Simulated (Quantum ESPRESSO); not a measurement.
# 1T-SnS2, 1 layer, rectangular cell, stepped through strain along the first axis, part 4 of 7

What law, if any, do the results for 1T-SnS2, 1 layer, rectangular cell follow against strain along the first axis?

Quantum ESPRESSO 7.5; plane-wave DFT, PBE, GBRV ultrasoft pseudopotentials.

So far. Step 2 (Variable-cell relaxation of the reference):  The last row is no step: it is a fresh SCF in the final cell with a new plane-wave basis, +9 meV from the row before. Step 3 (Relaxation with pw.x, -4 %): The relaxation lowers the energy by 3 meV an atom.

## (6) Band structure, -4 %

Bands along a path place the edges.

m0.bands.in

```
&control
  prefix = 'm0.bands'
  outdir = './out'
  pseudo_dir = './pseudo'
  calculation = 'bands'
/
&system
  ibrav = 0
  nat = 6
  ntyp = 2
  ecutwfc = 40
  ecutrho = 200
  occupations = 'smearing'
  smearing = 'fd'
  degauss = 0.002
  nbnd = 32
/
&electrons
  conv_thr = 1e-07
  mixing_beta = 0.4
  electron_maxstep = 120
  mixing_mode = 'plain'
/
ATOMIC_SPECIES
  S   32.0600  s_pbe_v1.4.uspp.F.UPF
  Sn  118.7100  sn_pbe_v1.4.uspp.F.UPF
CELL_PARAMETERS angstrom
  3.53191386336000 0.00000000000000 0.00000000000000
  0.00000000000000 6.37218144800000 0.00000000000000
  0.00000000000000 0.00000000000000 16.81516684300000
ATOMIC_POSITIONS crystal
  S   0.500000000000 0.167795985200 0.410114308800
  S   0.000000000100 0.667795998000 0.410114330300
  Sn  0.000000000000 0.000000000000 0.500000000000
  Sn  0.500000000000 0.500000000000 0.500000000000
  S   0.000000000000 0.332204002000 0.589885669700
  S   0.500000000000 0.832204014800 0.589885691200
K_POINTS crystal_b
5
  0.0000000000 0.0000000000 0.0000000000 12
  0.5000000000 0.0000000000 0.0000000000 12
  0.5000000000 0.5000000000 0.0000000000 12
  0.0000000000 0.5000000000 0.0000000000 12
  0.0000000000 0.0000000000 0.0000000000 1
```

The run is started by

```console
> cp -r out/m0.scf.save out/m0.bands.save
> cp out/m0.scf.xml out/m0.bands.xml
> OMP_NUM_THREADS=1 mpirun -n 4 pw.x -nk 4 -in m0.bands.in > m0.bands.out
```

What it wrote:

```text
[banner, memory and clock lines left out]
Program PWSCF v.7.5 starts

          URL

     Atomic positions and unit cell read from directory:
     ./out/m0.bands.save/

     Found identity + ( -0.5000 -0.5000  0.0000) symmetry
     This is a supercell, fractional translations are disabled
     Message from routine setup:
     using ibrav=0 with symmetry is DISCOURAGED, use correct ibrav instead

     G-vector sticks info

     bravais-lattice index     =            0
     lattice parameter (alat)  =       6.6743  a.u.
     unit-cell volume          =    2553.8537 (a.u.)^3
     number of atoms/cell      =            6
     number of atomic types    =            2
     number of electrons       =        52.00
     number of Kohn-Sham states=           32
     kinetic-energy cutoff     =      40.0000  Ry
     charge density cutoff     =     200.0000  Ry
     Exchange-correlation=  SLA  PW   PBX  PBC
                           (   1   4   3   4   0   0   0)

     celldm(1)=   6.674350  celldm(2)=   0.000000  celldm(3)=   0.000000
     celldm(4)=   0.000000  celldm(5)=   0.000000  celldm(6)=   0.000000

     crystal axes: (cart. coord. in units of alat)
               a(1) = (   1.000000   0.000000   0.000000 )
               a(2) = (   0.000000   1.804172   0.000000 )
               a(3) = (   0.000000   0.000000   4.760922 )

     reciprocal axes: (cart. coord. in units 2 pi/alat)
               b(1) = (  1.000000  0.000000  0.000000 )
               b(2) = (  0.000000  0.554271  0.000000 )
               b(3) = (  0.000000  0.000000  0.210043 )

     PseudoPot. # 1 for S  read from file:
     ./pseudo/s_pbe_v1.4.uspp.F.UPF
     Pseudo is Ultrasoft + core correction, Zval =  6.0
     Generated by new atomic code, or converted to UPF format
     Using radial grid of  907 points,  6 beta functions with:
                l(1) =   0
                l(2) =   0
                l(3) =   1
                l(4) =   1
                l(5) =   2
                l(6) =   2
     Q(r) pseudized with  8 coefficients,  rinner =    1.300   1.300   1.300
                                                       1.300   1.300

     PseudoPot. # 2 for Sn read from file:
     ./pseudo/sn_pbe_v1.4.uspp.F.UPF
     Pseudo is Ultrasoft + core correction, Zval = 14.0
     Generated by new atomic code, or converted to UPF format
     Using radial grid of  891 points,  6 beta functions with:
                l(1) =   0
                l(2) =   0
                l(3) =   1
                l(4) =   1
                l(5) =   2
                l(6) =   2
     Q(r) pseudized with  8 coefficients,  rinner =    1.350   1.350   1.350
                                                       1.350   1.350

     atomic species   valence    mass     pseudopotential
     S                 6.00    32.06000     S ( 1.00)
     Sn               14.00   118.71000     Sn( 1.00)

      4 Sym. Ops., with inversion, found

   Cartesian axes

     site n.     atom                  positions (alat units)
         1        S      tau(   1) = (   0.5000000   0.3027329   1.9525223  )
         2        S      tau(   2) = (   0.0000000   1.2048191   1.9525224  )
         3        Sn     tau(   3) = (   0.0000000   0.0000000   2.3804611  )
         4        Sn     tau(   4) = (   0.5000000   0.9020862   2.3804611  )
         5        S      tau(   5) = (   0.0000000   0.5993533   2.8083997  )
         6        S      tau(   6) = (   0.5000000   1.5014395   2.8083998  )

     number of k points=    49  Fermi-Dirac smearing, width (Ry)=  0.0020
                       cart. coord. in units 2pi/alat
        k(    1) = (   0.0000000   0.0000000   0.0000000), wk =   0.0408163
        k(    2) = (   0.0416667   0.0000000   0.0000000), wk =   0.0408163
        k(    3) = (   0.0833333   0.0000000   0.0000000), wk =   0.0408163
        k(    4) = (   0.1250000   0.0000000   0.0000000), wk =   0.0408163
        k(    5) = (   0.1666667   0.0000000   0.0000000), wk =   0.0408163
        k(    6) = (   0.2083333   0.0000000   0.0000000), wk =   0.0408163
        k(    7) = (   0.2500000   0.0000000   0.0000000), wk =   0.0408163
        k(    8) = (   0.2916667   0.0000000   0.0000000), wk =   0.0408163
        k(    9) = (   0.3333333   0.0000000   0.0000000), wk =   0.0408163
        k(   10) = (   0.3750000   0.0000000   0.0000000), wk =   0.0408163
        k(   11) = (   0.4166667   0.0000000   0.0000000), wk =   0.0408163
        k(   12) = (   0.4583333   0.0000000   0.0000000), wk =   0.0408163
        k(   13) = (   0.5000000   0.0000000   0.0000000), wk =   0.0408163
        k(   14) = (   0.5000000   0.0230946   0.0000000), wk =   0.0408163
        k(   15) = (   0.5000000   0.0461892   0.0000000), wk =   0.0408163
        k(   16) = (   0.5000000   0.0692838   0.0000000), wk =   0.0408163
        k(   17) = (   0.5000000   0.0923785   0.0000000), wk =   0.0408163
        k(   18) = (   0.5000000   0.1154731   0.0000000), wk =   0.0408163
        k(   19) = (   0.5000000   0.1385677   0.0000000), wk =   0.0408163
        k(   20) = (   0.5000000   0.1616623   0.0000000), wk =   0.0408163
        k(   21) = (   0.5000000   0.1847569   0.0000000), wk =   0.0408163
        k(   22) = (   0.5000000   0.2078515   0.0000000), wk =   0.0408163
        k(   23) = (   0.5000000   0.2309462   0.0000000), wk =   0.0408163
        k(   24) = (   0.5000000   0.2540408   0.0000000), wk =   0.0408163
        k(   25) = (   0.5000000   0.2771354   0.0000000), wk =   0.0408163
        k(   26) = (   0.4583333   0.2771354   0.0000000), wk =   0.0408163
        k(   27) = (   0.4166667   0.2771354   0.0000000), wk =   0.0408163
        k(   28) = (   0.3750000   0.2771354   0.0000000), wk =   0.0408163
        k(   29) = (   0.3333333   0.2771354   0.0000000), wk =   0.0408163
        k(   30) = (   0.2916667   0.2771354   0.0000000), wk =   0.0408163
        k(   31) = (   0.2500000   0.2771354   0.0000000), wk =   0.0408163
        k(   32) = (   0.2083333   0.2771354   0.0000000), wk =   0.0408163
        k(   33) = (   0.1666667   0.2771354   0.0000000), wk =   0.0408163
        k(   34) = (   0.1250000   0.2771354   0.0000000), wk =   0.0408163
        k(   35) = (   0.0833333   0.2771354   0.0000000), wk =   0.0408163
        k(   36) = (   0.0416667   0.2771354   0.0000000), wk =   0.0408163
        k(   37) = (   0.0000000   0.2771354   0.0000000), wk =   0.0408163
        k(   38) = (   0.0000000   0.2540408   0.0000000), wk =   0.0408163
        k(   39) = (   0.0000000   0.2309462   0.0000000), wk =   0.0408163
        k(   40) = (   0.0000000   0.2078515   0.0000000), wk =   0.0408163
        k(   41) = (   0.0000000   0.1847569   0.0000000), wk =   0.0408163
[...]
-2.3591  -2.3591  -0.3544  -0.3544   2.7899   2.7899   4.0372   4.0372

          k = 0.3750 0.2771 0.0000 ( 10896 PWs)   bands (ev):

   -22.8757 -22.8757 -22.7783 -22.7783 -22.7692 -22.7692 -22.7055 -22.7055
   -22.7004 -22.7004 -13.9169 -13.9169 -12.9995 -12.9995  -8.4187  -8.4187
    -6.1890  -6.1890  -4.3426  -4.3426  -4.1966  -4.1966  -2.6545  -2.6545
    -2.3666  -2.3666  -0.1525  -0.1525   2.9371   2.9371   4.0298   4.0298

          k = 0.3333 0.2771 0.0000 ( 10872 PWs)   bands (ev):

   -22.8679 -22.8679 -22.7751 -22.7751 -22.7719 -22.7719 -22.7119 -22.7118
   -22.7035 -22.7035 -14.0866 -14.0866 -13.0257 -13.0257  -8.2322  -8.2322
    -6.0037  -6.0037  -4.4331  -4.4331  -4.1271  -4.1271  -2.7233  -2.7233
    -2.3621  -2.3621   0.1077   0.1077   3.1125   3.1125   4.0177   4.0177

          k = 0.2917 0.2771 0.0000 ( 10878 PWs)   bands (ev):

   -22.8594 -22.8594 -22.7776 -22.7776 -22.7688 -22.7688 -22.7197 -22.7197
   -22.7058 -22.7058 -14.2568 -14.2568 -13.0737 -13.0737  -8.0367  -8.0367
    -5.7844  -5.7844  -4.5482  -4.5482  -3.9727  -3.9727  -2.8100  -2.8100
    -2.3581  -2.3581   0.4008   0.4008   3.2889   3.2889   3.9938   3.9938

          k = 0.2500 0.2771 0.0000 ( 10874 PWs)   bands (ev):

   -22.8517 -22.8517 -22.7817 -22.7817 -22.7637 -22.7637 -22.7271 -22.7271
   -22.7083 -22.7083 -14.4177 -14.4177 -13.1361 -13.1361  -7.8589  -7.8589
    -5.5316  -5.5316  -4.6598  -4.6598  -3.7549  -3.7549  -2.8892  -2.8892
    -2.3629  -2.3629   0.6908   0.6908   3.4420   3.4420   3.9733   3.9733

          k = 0.2083 0.2771 0.0000 ( 10922 PWs)   bands (ev):

   -22.8466 -22.8466 -22.7843 -22.7843 -22.7585 -22.7585 -22.7331 -22.7331
   -22.7111 -22.7111 -14.5622 -14.5622 -13.2042 -13.2042  -7.7180  -7.7180
    -5.2567  -5.2567  -4.7418  -4.7418  -3.5208  -3.5208  -2.9198  -2.9198
    -2.3768  -2.3768   0.9289   0.9289   3.5741   3.5741   3.9505   3.9505

          k = 0.1667 0.2771 0.0000 ( 10936 PWs)   bands (ev):

   -22.8454 -22.8454 -22.7836 -22.7836 -22.7538 -22.7538 -22.7373 -22.7373
   -22.7142 -22.7142 -14.6857 -14.6857 -13.2704 -13.2704  -7.6203  -7.6203
    -5.0594  -5.0594  -4.6954  -4.6954  -3.3732  -3.3732  -2.8263  -2.8263
    -2.3880  -2.3880   1.0623   1.0623   3.7136   3.7136   3.8928   3.8928

          k = 0.1250 0.2771 0.0000 ( 10944 PWs)   bands (ev):

   -22.8478 -22.8478 -22.7799 -22.7799 -22.7509 -22.7509 -22.7389 -22.7389
   -22.7175 -22.7175 -14.7846 -14.7846 -13.3281 -13.3281  -7.5599  -7.5599
    -5.0533  -5.0533  -4.4294  -4.4294  -3.3388  -3.3388  -2.6671  -2.6671
    -2.3353  -2.3353   1.0646   1.0646   3.6634   3.6634   3.9928   3.9928

          k = 0.0833 0.2771 0.0000 ( 10942 PWs)   bands (ev):

   -22.8514 -22.8514 -22.7750 -22.7750 -22.7506 -22.7506 -22.7375 -22.7375
   -22.7210 -22.7210 -14.8568 -14.8568 -13.3726 -13.3726  -7.5265  -7.5265
    -5.0928  -5.0928  -4.1353  -4.1353  -3.3221  -3.3221  -2.6464  -2.6464
    -2.1384  -2.1384   0.9679   0.9679   3.4374   3.4374   4.1958   4.1958

          k = 0.0417 0.2771 0.0000 ( 10942 PWs)   bands (ev):

   -22.8543 -22.8543 -22.7710 -22.7710 -22.7514 -22.7514 -22.7349 -22.7349
   -22.7242 -22.7242 -14.9007 -14.9007 -13.4006 -13.4006  -7.5106  -7.5106
    -5.1228  -5.1228  -3.9322  -3.9322  -3.2731  -3.2731  -2.7028  -2.7028
    -1.9433  -1.9433   0.8520   0.8520   3.2435   3.2435   4.1222   4.1222

          k = 0.0000 0.2771 0.0000 ( 10932 PWs)   bands (ev):

   -22.8554 -22.8554 -22.7694 -22.7694 -22.7519 -22.7519 -22.7334 -22.7334
   -22.7259 -22.7259 -14.9155 -14.9155 -13.4102 -13.4102  -7.5060  -7.5060
    -5.1335  -5.1335  -3.8654  -3.8654  -3.2333  -3.2333  -2.7406  -2.7406
    -1.8664  -1.8664   0.8011   0.8011   3.1688   3.1688   4.0969   4.0969

          k = 0.0000 0.2540 0.0000 ( 10940 PWs)   bands (ev):

   -22.8600 -22.8508 -22.7723 -22.7668 -22.7547 -22.7490 -22.7346 -22.7318
   -22.7296 -22.7220 -15.0169 -14.8077 -13.4663 -13.3551  -7.6255  -7.4051
    -5.3263  -4.9228  -3.9965  -3.7136  -3.3265  -3.1358  -2.7695  -2.7123
    -1.8883  -1.8460   0.6695   0.9241   3.1307   3.1956   4.0336   4.1182

          k = 0.0000 0.2309 0.0000 ( 10928 PWs)   bands (ev):

   -22.8647 -22.8464 -22.7756 -22.7648 -22.7574 -22.7463 -22.7354 -22.7331
   -22.7297 -22.7182 -15.1112 -14.6944 -13.5221 -13.3028  -7.7607  -7.3238
    -5.5029  -4.6940  -4.1036  -3.5459  -3.4143  -3.0350  -2.7971  -2.6862
    -1.9108  -1.8278   0.5357   1.0304   3.0873   3.2088   3.9183   4.1115

          k = 0.0000 0.2079 0.0000 ( 10910 PWs)   bands (ev):

   -22.8693 -22.8422 -22.7791 -22.7633 -22.7600 -22.7441 -22.7360 -22.7359
   -22.7272 -22.7146 -15.1978 -14.5767 -13.5762 -13.2550  -7.9066  -7.2613
    -5.6657  -4.4486  -4.1857  -3.4960  -3.3690  -2.9320  -2.8198  -2.6637
    -1.9332  -1.8127   0.4046   1.1102   3.0472   3.2092   3.7520   4.0889

          k = 0.0000 0.1848 0.0000 ( 10940 PWs)   bands (ev):

   -22.8736 -22.8384 -22.7826 -22.7623 -22.7622 -22.7439 -22.7368 -22.7361
   -22.7245 -22.7111 -15.2764 -14.4558 -13.6273 -13.2137  -8.0574  -7.2151
    -5.8160  -4.2435  -4.1901  -3.5709  -3.1953  -2.8292  -2.8283  -2.6457
    -1.9549  -1.8015   0.2801   1.1534   3.0180   3.1991   3.5494   4.0598

          k = 0.0000 0.1617 0.0000 ( 10930 PWs)   bands (ev):

   -22.8778 -22.8350 -22.7860 -22.7645 -22.7615 -22.7458 -22.7362 -22.7352
   -22.7218 -22.7078 -15.3464 -14.3335 -13.6746 -13.1806  -8.2069  -7.1824
    -5.9546  -4.2794  -3.9241  -3.6384  -3.0556  -2.7980  -2.7253  -2.6329
    -1.9753  -1.7952   0.1653   1.1528   2.9928   3.1819   3.3422   4.0312

          k = 0.0000 0.1386 0.0000 ( 10936 PWs)   bands (ev):

   -22.8815 -22.8319 -22.7891 -22.7664 -22.7611 -22.7483 -22.7361 -22.7330
   -22.7190 -22.7049 -15.4076 -14.2116 -13.7172 -13.1576  -8.3489  -7.1602
    -6.0805  -4.2971  -3.6978  -3.6588  -2.9924  -2.6870  -2.6254  -2.6248
    -1.9940  -1.7943   0.0626   1.1081   2.9055   3.1608   3.2154   4.0084

          k = 0.0000 0.1155 0.0000 ( 10932 PWs)   bands (ev):

   -22.8848 -22.8293 -22.7919 -22.7680 -22.7608 -22.7506 -22.7360 -22.7309
   -22.7165 -22.7024 -15.4598 -14.0928 -13.7544 -13.1456  -8.4782  -7.1458
    -6.1923  -4.3013  -3.7489  -3.4092  -2.9676  -2.6230  -2.5332  -2.5288
    -2.0105  -1.7992  -0.0261   1.0270   2.7110   3.1387   3.2240   3.9954

          k = 0.0000 0.0924 0.0000 ( 10910 PWs)   bands (ev):

   -22.8876 -22.8272 -22.7943 -22.7694 -22.7607 -22.7526 -22.7359 -22.7289
   -22.7143 -22.7002 -15.5027 -13.9804 -13.7856 -13.1451  -8.5902  -7.1369
    -6.2879  -4.2964  -3.7911  -3.2133  -2.9146  -2.6245  -2.4397  -2.3824
    -2.0244  -1.8099  -0.0997   0.9236   2.4931   3.1178   3.2883   3.9948

          k = 0.0000 0.0693 0.0000 ( 10900 PWs)   bands (ev):

   -22.8899 -22.8255 -22.7963 -22.7705 -22.7607 -22.7542 -22.7358 -22.7273
   -22.7125 -22.6985 -15.5362 -13.8791 -13.8103 -13.1547  -8.6810  -7.1318
    -6.3650  -4.2869  -3.8243  -3.1249  -2.7798  -2.6285  -2.3608  -2.2550
    -2.0356  -1.8253  -0.1572   0.8151   2.2950   3.0998   3.3666   3.9554

          k = 0.0000 0.0462 0.0000 ( 10921 PWs)   bands (ev):

   -22.8915 -22.8244 -22.7977 -22.7712 -22.7606 -22.7554 -22.7357 -22.7261
   -22.7111 -22.6973 -15.5602 -13.8282 -13.7954 -13.1708  -8.7479  -7.1290
    -6.4217  -4.2769  -3.8481  -3.1026  -2.6332  -2.6164  -2.2963  -2.1633
    -2.0437  -1.8429  -0.1984   0.7195   2.1374   3.0860   3.4391   3.9060

          k = 0.0000 0.0231 0.0000 ( 10911 PWs)   bands (ev):

   -22.8925 -22.8237 -22.7986 -22.7717 -22.7606 -22.7561 -22.7356 -22.7254
   -22.7103 -22.6965 -15.5746 -13.8391 -13.7382 -13.1865  -8.7888  -7.1277
    -6.4565  -4.2696  -3.8625  -3.0978  -2.6369  -2.4927  -2.2527  -2.1124
    -2.0486  -1.8579  -0.2231   0.6536   2.0357   3.0774   3.4908   3.8755

          k = 0.0000 0.0000 0.0000 ( 10911 PWs)   bands (ev):

   -22.8929 -22.8234 -22.7989 -22.7719 -22.7606 -22.7564 -22.7356 -22.7252
   -22.7100 -22.6962 -15.5794 -13.8427 -13.7176 -13.1932  -8.8025  -7.1274
    -6.4682  -4.2669  -3.8673  -3.0971  -2.6383  -2.4461  -2.2370  -2.0973
    -2.0503  -1.8640  -0.2313   0.6301   2.0004   3.0744   3.5097   3.8652

     XML data file, pseudopotentials, collected wavefunctions

                                        0.00s GPU  (     812 calls)
```

It took 1.8 min on 4 MPI ranks of Arm Neoverse V1, shared host; peak memory 0.54 GiB.

Numbers from this step:

| Quantity | Value |
| --- | --- |
| conduction bottom, on the run's zero | -0.5249 eV |

Band numbers count within the set of bands kept for display. The electronic bands at the labelled points (eV, zero at the highest filled level of the SCF mesh; v1 is the highest filled band, c1 the lowest empty one):

```
  point     v4     v3     v2     v1    c1    c2    c3    c4
      Γ  -0.44  -0.30  -0.26  -0.07  1.56  2.42  3.79  4.87
halfway  -1.13  -0.81  -0.74  -0.70  2.43  2.84  4.96  5.26
      X  -1.31  -1.31  -0.66  -0.66  2.38  2.38  5.37  5.37
halfway  -0.97  -0.97  -0.71  -0.71  1.85  1.85  5.11  5.11
      S  -0.83  -0.83  -0.54  -0.54  1.27  1.27  4.45  4.45
halfway  -1.09  -1.09  -0.57  -0.57  2.49  2.49  5.24  5.24
      Y  -0.95  -0.95  -0.07  -0.07  2.60  2.60  4.96  4.96
halfway  -0.83  -0.83  -0.20   0.00  1.86  2.90  4.70  4.96
      Γ  -0.44  -0.30  -0.26  -0.07  1.56  2.42  3.79  4.87
```

Along this path the valence top lies between Y and Γ and the conduction bottom at S.

(Part 4 of 7 ends here.)

[Logs are printed without paths, hosts, clocks, repeated set-up lines and the standing remarks that a program may print on its own settings, such as how far it seeks lower states.]

[Hosts, paths, dates, database ids (printed as entryN), source tags and the programs' standing remarks are cut or masked in the printed files.]

[Maps of the electrostatic potential energy from the unnamed code leave out the sawtooth potential of an applied field or a dipole correction, so their vacuum need not be flat; planar profiles and work functions include it.]
